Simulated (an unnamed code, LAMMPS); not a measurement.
# Glassy 60SiO2-7Al2O3-17Li2O-17SrO (mol %) (89 atoms): a short ab initio trajectory, part 3 of 3

How do the atoms of glassy 60SiO2-7Al2O3-17Li2O-17SrO (mol %) (89 atoms) move, and what local order do they keep?

unnamed code; Kohn-Sham DFT, PBEsol, PAW (set soft_2), plane waves.

The cell: 18 Si, 4 Al, 10 Li, 5 Sr and 52 O. The quench rate of 50 K/ps far exceeds what a furnace or splat quench reaches. The network of bonds at the start is that of the classical potential that made the cell. Only the Γ point is sampled, in a cell whose shortest periodic width is 10 Å.

So far, density (g/cm³): step 4 (structure statistics late in the run) 2.88.

## (5) Single point at the last frame (continued)

Valence density in the ac plane at fractional y = 0.520, with atoms of Si and Li and Sr and O within 0.2 Å of it. It is the smooth field of the valence electrons, not physical close to the nuclei.

Ten steps, logarithmic in the rise over the least value, from '0' (0.0 e/Å³) to '9' (6.7 e/Å³), each cell a mean:
```
76421000000000000111000000136
33210001111000000000000000012
11100011222111100000000000000
00000012222267311100000000000
00000001221489623321000000000
00000000111256446643100000000
00000000000012468864211111110
00000111100001368864212344421
10001233311001245543113688642
10013577531001234432124799852
10013688642001356652113688742
10013577531012577774212355421
10012344321013677775211135521
10001111110002577764211159951
11000000000001245542233258841
22100000000001122222454323322
43211111100012222123455321234
54322333210012332223444211235
54334577521012222333322111234
42235788631001123455321000123
44334677531000124677521000123
76543444310000125788531000135
98642111100000024676420001258
99631000000000012333210001258
```
Columns run along a (10.4 Å), rows up along c (10.4 Å). Atoms in or near the plane, at fractional coordinates: Si at (0.07, 0.17), Li at (0.45, 0.80), Li at (0.89, 0.41), Sr at (0.57, 0.48), O at (0.86, 0.59), O at (0.01, 0.02).

Mean Löwdin charges: Al +1.24, Li +0.78, O -0.87, Si +1.63, Sr +1.80 e (they miss 1.3 % of the electrons, so they add up to more than the cell's charge).

A closer look about Si4, which bears the longest force: 12 atoms, nearest first, numbered in the order of the input, with positions taken from that point.

```tsv
atom	x	y	z	distance (Å)	bonds	Löwdin charge (e)	Fx	Fy	Fz (eV/Å)
Si4	0.00	0.00	0.00	0.00	4	1.65	0.91	0.45	5.51
O77	-0.50	0.11	-1.41	1.50	3	-0.94	-1.38	-0.68	-2.42
O58	-1.14	-0.10	1.19	1.65	2	-0.77	0.92	-0.17	-1.12
O71	1.08	-1.26	0.31	1.69	3	-0.80	-1.55	-1.19	-1.66
O64	0.99	1.26	0.58	1.71	3	-0.80	0.50	0.75	-0.91
Si18	1.20	-2.64	-0.63	2.97	4	1.64	3.53	0.27	1.39
Li25	-0.95	1.48	-2.46	3.03	4	0.74	-0.22	0.00	-0.01
O82	1.65	-0.39	2.68	3.17	3	-0.97	0.10	-0.15	-0.11
Si17	-2.54	-0.06	1.94	3.20	4	1.66	0.80	0.91	1.24
Si12	1.13	2.53	1.63	3.22	4	1.61	-1.01	1.68	0.21
Sr35	3.18	-0.32	0.66	3.27	8	1.82	0.88	0.69	1.63
O47	-0.10	-3.08	-1.39	3.38	3	-0.78	-1.49	-0.17	-0.44
```

The column of bonds counts only the pairs O-Si within 2.16 Å, O-Li within 2.58 Å, O-Sr within 3.05 Å, O-Al within 2.19 Å; other neighbours, such as metal atoms beside each other in a compound, aren't counted, and periodic images can show an atom twice.

## (6) Changed: basis.precision = "f64" and scf.eigensolver.kind = "davidson"

Changed here: basis.precision = "f64" and scf.eigensolver.kind = "davidson".

input.yaml reads:

```yaml
crystal:
  lattice:
    - [10.39961, 0.0, 0.0]
    - [0.0, 10.39961, 0.0]
    - [0.0, 0.0, 10.39961]
  atoms:
    [... the 89 atom lines of step 5 ...]
kpoints:
  mp_grid: { grid: [1, 1, 1] }
hamiltonian:
  xc: pbesol
scf:
  occupations: { method: gaussian, width: 0.05 }
  eigensolver: { kind: davidson }
output:
  forces: true
  stress: true
  populations: intrinsic
  dos:
    method: { smearing: { sigma: 0.1 } }
    de: 0.1
    projected: { site_lists: { Al: [Al], Li: [Li], O: [O], Si: [Si], Sr: [Sr] } }
  eigenvalues: true
basis:
  precision: f64
```

Started as:

```console
$ dft run input.yaml --threads 4 --pin off --max-ram 8192MiB --backend cpu --events-out ev --progress --plain --runs-dir out
```

Numbers of over 12 decimals in the logs are rounded to 6 here.

What it wrote:

```text
[...]
Crystal: 89 atoms, lattice volume = 1124.737 Å³
Basis set: ecut = 420 eV, 21975 PW (Γ), exchange–correlation on 144×144×144 points (8 copies of the dense FFT grid, shifted against one another)
Bands: 327, of which v1, the nominal top of the filled ones, is band 238 counted from 1 (237 counted from 0)
Symmetry: 1 space group operations
[...]
k-points: 1
[...]
SCF iter   1: F=—  HF=-62040.868606 eV  |F-HF|=—  |Δ(HF+E_count)|=         —  Δρ=1.16e-2  dr2=1.23e0  ethr=1.77e-3  ⟨swp⟩=13.0  Hψ=2086  notcnv=0
[...]
SCF iter   9: F=—  HF=-62040.529222 eV  |F-HF|=—  |Δ(HF+E_count)|=   7.81e-7  Δρ=6.14e-6  dr2=4.63e-7  ethr=4.94e-10  ⟨swp⟩=4.0  Hψ=709  notcnv=0
SCF iter  10: F=-62040.529222 eV  HF=-62040.529222 eV  |F-HF|=7.21e-8  |Δ(HF+E_count)|=   3.50e-7  Δρ=2.18e-6  dr2=7.18e-8  ethr=9.73e-11  ⟨swp⟩=4.0  Hψ=664  notcnv=0
SCF 1 converged in 10 iterations: F = -62040.529222 eV  dr2 = 7.18e-8
  Residual-converged pass: ⟨swp⟩=3.0  Hψ=671  notcnv=0  max |occ|·‖R‖ = 5.5e-6 eV (tolerance 6.7e-6 eV)  dr2=7.43e-8  dr2_onsite=2.23e-9  max |Δocc| = 3.8e-264
[...]
SCF converged after 10 iterations
Free energy (F): -62040.529222 eV
[...]
Internal energy: -62040.529222 eV  (E = F + TS)
E sigma→0 (E₀):  -62040.529222 eV
Fermi energy:    6.404755 eV
[...]
Σ components = -62040.529222   (vs F -62040.529222, Δ=0.00e0)
--- Forces (eV/Å), atoms counted from 1 ---
  atom   1  Si     0.10820952     2.06063671     1.34638542
  atom   2  Si     0.79666183    -3.14280900    -0.08333849
  atom   3  Si    -0.33519941     0.75239451    -1.98014015
  atom   4  Si     0.90702547     0.45201545     5.51197236
[...]
atom  89  O      2.66553231     2.23335915     0.11829026
  max |Σ_I F_I| component: 1.61e-4 eV/Å
--- Stress (GPa, compression-positive) ---
       -0.611010      -1.038278       1.745413
       -1.038276      -4.272227      -1.923878
        1.745411      -1.923883      -2.514985
  P = ⅓ Tr σ = -2.4661 GPa (-24.661 kbar)
--- Band table (eV) ---
[...]
--- intrinsic populations: 89 sites ---
  site symbol       q [e]
     0     Si      2.3117
     1     Si      2.3491
     2     Si      2.3309
[...]
88      O      6.9713
  spilling = 0.000000 (of n_electrons = 476.000000)
```

Elapsed: 34 s, on 4 threads of Arm Neoverse V2, shared host; peak memory 1.4 GiB; 2 min of CPU time.

Geometry and reference: those of the single point at the last frame.

Forces differ from those of the single point at the last frame by 0.009 meV/Å r.m.s., 7.0e-4 % of their size. It took 34 s and 10 cycles; the reference's time can't be set against it, since the two runs asked for unlike analyses.

## (7) Summary of results

```yaml
mean_temperature_second_half: 870.3 K
temperature_swing_second_half: 81.46 K
free_energy_per_atom: -697.0846 eV/atom
pressure: -2.466 GPa
r_m_s_force_component: 1.256 eV/Å
spacing_of_highest_filled_and_lowest_empty_level: 2.44 eV
wall_time_of_the_3_dft_runs: 24 min
```

**Reading.** Over the second half of 200 fs the temperature averages 870 K with swings of 81 K r.m.s. The run spans 0.20 ps, too short for its means to be equilibrium values. 71 % of the oxygens bridge two formers (Si and Al) and 27 % are non-bridging; 2 % join none. Between filled and empty levels lie 2.44 eV (at Γ alone); a semilocal functional tends to put such gaps too low. In a disordered cell it changes from sample to sample, and tail or defect levels can set it.

What to keep in mind: The stress is far from hydrostatic: its diagonal is -0.6, -4.3, -2.5 GPa, compression counted positive. The pressure of -2.5 GPa is that of one thermal frame at a volume set beforehand, without the kinetic term.

[Logs are printed without paths, hosts, clocks, repeated set-up lines and the standing remarks that a program may print on its own settings, such as how far it seeks lower states.]

[Hosts, paths, dates, database ids (printed as entryN), source tags and the programs' standing remarks are cut or masked in the printed files.]
